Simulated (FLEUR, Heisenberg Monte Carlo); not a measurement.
# Anisotropy, exchange couplings and Dzyaloshinskii–Moriya interaction of 1 ML Mn on Ru(0001), fcc site, 2 substrate layers with FLEUR, part 2 of 2

Wanted: anisotropy, exchange couplings and Dzyaloshinskii–Moriya interaction for 1 ML Mn on Ru(0001), fcc site, 2 substrate layers, with the cost of each step.

FLEUR MaX-R8.1; LDA (VWN); all-electron FLAPW film, Dirac cores, scalar-relativistic bands.

So far, mean field temperature of kept pairs (K): step 6 (finite temperature) 1635.

## (8) Another try

A slip in the input shows what the program catches and what it lets pass.

The input, inp.xml:

```
<?xml version="1.0" encoding="UTF-8" standalone="no"?>
<fleurInput fleurInputVersion="0.39">
   <comment>
      MnRu2
   </comment>
   <calculationSetup>
      <cutoffs Kmax="3.24" Gmax="9.7" GmaxXC="9.7" numbands="0"/>
      <scfLoop itmax="60" minDistance="0.00002" maxIterBroyd="8" imix="Anderson" alpha="0.03" precondParam="0.0" spinf="2.0" sdNocoIR="T"/>
      <coreElectrons ctail="T" frcor="F" kcrel="0" coretail_lmax="0"/>
      <xcFunctional name="vwn" relativisticCorrections="F"/>
      <magnetism jspins="1" l_noco="T"/>
      <soc l_soc="F" theta="0.0" phi="0.0" spav="F"/>
      <expertModes spex="0" secvar="F"/>
      <geometryOptimization l_f="F" forcealpha="1.0" forcemix="BFGS" epsdisp="0.00001" epsforce="0.00001"/>
      <ldaU l_linMix="F" mixParam="0.05" spinf="1.0"/>
   </calculationSetup>
   <cell>
      <bzIntegration valenceElectrons="43.0" mode="hist" fermiSmearingEnergy="0.00293995">
         <kPointListSelection listName="default-1"/>
         <xi:include xmlns:xi="http://www.w3.org/2001/XInclude" href="kpts.xml"> </xi:include>
      </bzIntegration>
      <xi:include xmlns:xi="http://www.w3.org/2001/XInclude" href="sym.xml"> </xi:include>
      <filmLattice scale="1.0" dVac="13.53" dTilda="16.03">
         <bravaisMatrixFilm>
            <row-1>    5.1132214524806576    -0.0000001170874307</row-1>
            <row-2>   -2.5566106248470737     4.4281797315674236</row-2>
         </bravaisMatrixFilm>
         <vacuumEnergyParameters vacuum="1" spinUp="-.25" spinDown="-.25"/>
         <vacuumEnergyParameters vacuum="2" spinUp="-.25" spinDown="-.25"/>
      </filmLattice>
   </cell>
   <atomSpecies>
      <species name="Ruthenium (Ru)" element="Ru" atomicNumber="44">
         <mtSphere radius="2.35" gridPoints="777" logIncrement="0.016"/>
         <atomicCutoffs lmax="12" lnonsphr="8"/>
         <electronConfig flipSpins="F">
            <coreConfig>(1s1/2) (2s1/2) (2p1/2) (2p3/2) (3s1/2) (3p1/2) (3p3/2) (4s1/2) (3d3/2) (3d5/2)</coreConfig>
            <valenceConfig>(4p1/2) (4p3/2) (5s1/2) (4d3/2) (4d5/2)</valenceConfig>
            <stateOccupation state="(5s1/2)" spinUp="0.500000" spinDown="0.500000"/>
            <stateOccupation state="(4d3/2)" spinUp="1.400000" spinDown="1.400000"/>
            <stateOccupation state="(4d5/2)" spinUp="2.100000" spinDown="2.100000"/>
         </electronConfig>
         <energyParameters s="5" p="5" d="4" f="4"/>
         <lo type="SCLO" l="1" n="4" eDeriv="0"/>
      </species>
      <species name="Manganese 3.500" element="Mn" atomicNumber="25">
         <mtSphere radius="2.35" gridPoints="777" logIncrement="0.016"/>
         <atomicCutoffs lmax="12" lnonsphr="8"/>
         <electronConfig flipSpins="F">
            <coreConfig>(1s1/2) (2s1/2) (2p1/2) (2p3/2)</coreConfig>
            <valenceConfig>(3s1/2) (3p1/2) (3p3/2) (4s1/2) (3d3/2) (3d5/2)</valenceConfig>
            <stateOccupation state="(3d3/2)" spinUp="1.25" spinDown="0.75"/>
            <stateOccupation state="(3d5/2)" spinUp="3.0" spinDown="0.0"/>
         </electronConfig>
         <energyParameters s="4" p="4" d="3" f="4"/>
         <lo type="SCLO" l="0" n="3" eDeriv="0"/>
         <lo type="SCLO" l="1" n="3" eDeriv="0"/>
      </species>
   </atomSpecies>
   <atomGroups>
      <atomGroup species="Ruthenium (Ru)">
         <filmPos label="                   1">.0000000000 .0000000000 -4.0136719816</filmPos>
         <force calculate="T" relaxXYZ="TTT"/>
      </atomGroup>
      <atomGroup species="Ruthenium (Ru)">
         <filmPos label="                   2">-1.000/3.000 1.000/3.000 .0321386179</filmPos>
         <force calculate="T" relaxXYZ="TTT"/>
      </atomGroup>
      <atomGroup species="Manganese 3.500">
         <filmPos label="                   3">1.000/3.000 -1.000/3.000 4.0136719816</filmPos>
         <force calculate="T" relaxXYZ="TTT"/>
      </atomGroup>
   </atomGroups>
   <output dos="F" band="F" slice="F">
      <bandDOS minEnergy="-.5*Htr" maxEnergy="0.5*Htr" sigma="0.015" storeEVData="T"/>
      <plotting iplot="0" polar="F">
         <plot TwoD="T" vec1="  1.0  0.0  0.0" vec2="  0.0  1.0  0.0" vec3="  0.0  0.0  1.0" zero="  0.0  0.0 -0.5" file="plot"/>
      </plotting>
      <moessbauerParams electricFieldGradient="F" isomerShift="F" coreHyperfine="F" valenceHyperfine="F"/>
   </output>
</fleurInput>
```

The input, crystal.txt:

```
MnRu2
&input film=T cartesian=F /
2.70580026699  -0.00000006196  0.00000000000
-1.35290007984  2.34329179976  0.00000000000
0.00000000000  0.00000000000  1.00000000000
1.8897261246
1.0 1.0 1.0

3
44 0.00000000000  0.00000000000  -4.01367198163
44 0.66666666667  0.33333333333  0.03213861786
25 0.33333333333  0.66666666667  4.01367198163 : 3.500

&kpt div1=14 div2=14 div3=1 gamma=T /
```

Launch:

```bash
OMP_NUM_THREADS=1 inpgen -f crystal.txt > inpgen.log  # inp.xml is then edited as shown
OMP_NUM_THREADS=1 mpirun -n 4 fleur_MPI > fleur.log
```

Elapsed: 2.6 s, on 4 MPI ranks of Intel Xeon Platinum 8488C (Sapphire Rapids), shared host; peak memory 0.22 GiB.

The program refused the input before any cycle.

The program's message: “l_noco=T requires jspins=2”

The fault in the input: non-collinear spins with one spin channel.

Non-collinear spins need jspins = 2.

## (9) Outcome

```json
{
  "reference state, unstable against spirals": "ferromagnetic, with opposed induced moments",
  "largest sphere moment": "2.96 μB",
  "easy direction of those tried": "the plane normal to z",
  "energy along x less z, force theorem": "-0.637 meV a primitive cell",
  "J, nearest shell (E = −Σ J e·e, ordered pairs)": "-51.2 meV",
  "ordering temperature, mean field": "1635 K",
  "heat-capacity peak in Monte Carlo, interpolated": "874 K",
  "largest chiral energy (length of the three axes' vector)": "2.09 meV a cell",
  "chiral energy over |q| at the smallest q, (0.581, 0.335, 0) 1/Å": "3.12 meV Å a cell, for the axis (0.5, -0.87, 0)"
}
```

By the force theorem the moments prefer the plane normal to z, with no direction in it resolved; shape anisotropy is not in it, and in a film it favours the plane. It is not shown converged in the mesh. It belongs to the typed state, which is not the lowest. A rotation at q = (0.333, 0.333, 0) lowers the energy, so by its own couplings the state is not the lowest. The couplings rotate rigid moments in a frozen potential; induced moments turn with the spiral and are folded in. Far couplings hang on the mesh, in metals near ones too. Monte Carlo puts the peak at 0.53 of the mean-field temperature; besides fluctuations, rival orders and the fit of the order to the finite box enter that ratio. On cooling the model does not settle into the pattern of the DFT state; its strongest order lies at q = (0.333, 0.333, 0). Isotropic couplings in two dimensions do not order above 0 K (Mermin–Wagner): the mean-field value is only a scale of the couplings, and the Monte Carlo peak marks a crossover of the finite box. Rows at the zone's boundary need not be chiral and are not counted. At the smallest wavevector the energy changes sign with q, so one sense of rotation is favoured there. One point gives no true slope, and the favoured sense can change along the path. Signs follow the program's convention and were not checked against another code. At that wavevector the atoms with little moment give -0.57 meV of the -1.81 meV for the rotation axis y; single atoms give up to 1.24 meV, and the mesh was not tested. The state was typed, and no other order was converged beside it, so it need not be the ground state. A substrate of 2 unrelaxed layers is a model; thickness and relaxation can move these numbers.

[Logs and program files are shortened in this print: banners, set-up blocks, solver, clock and traceback lines can be left out without a mark of their own.]

[Logs are printed without paths, hosts, clocks, repeated set-up lines and the standing remarks that a program may print on its own settings, such as how far it seeks lower states.]

[Hosts, paths, dates, database ids (printed as entryN), source tags and the programs' standing remarks are cut or masked in the printed files.]

[Where a cell is said to come from a database of computed structures, the database is the Materials Project.]
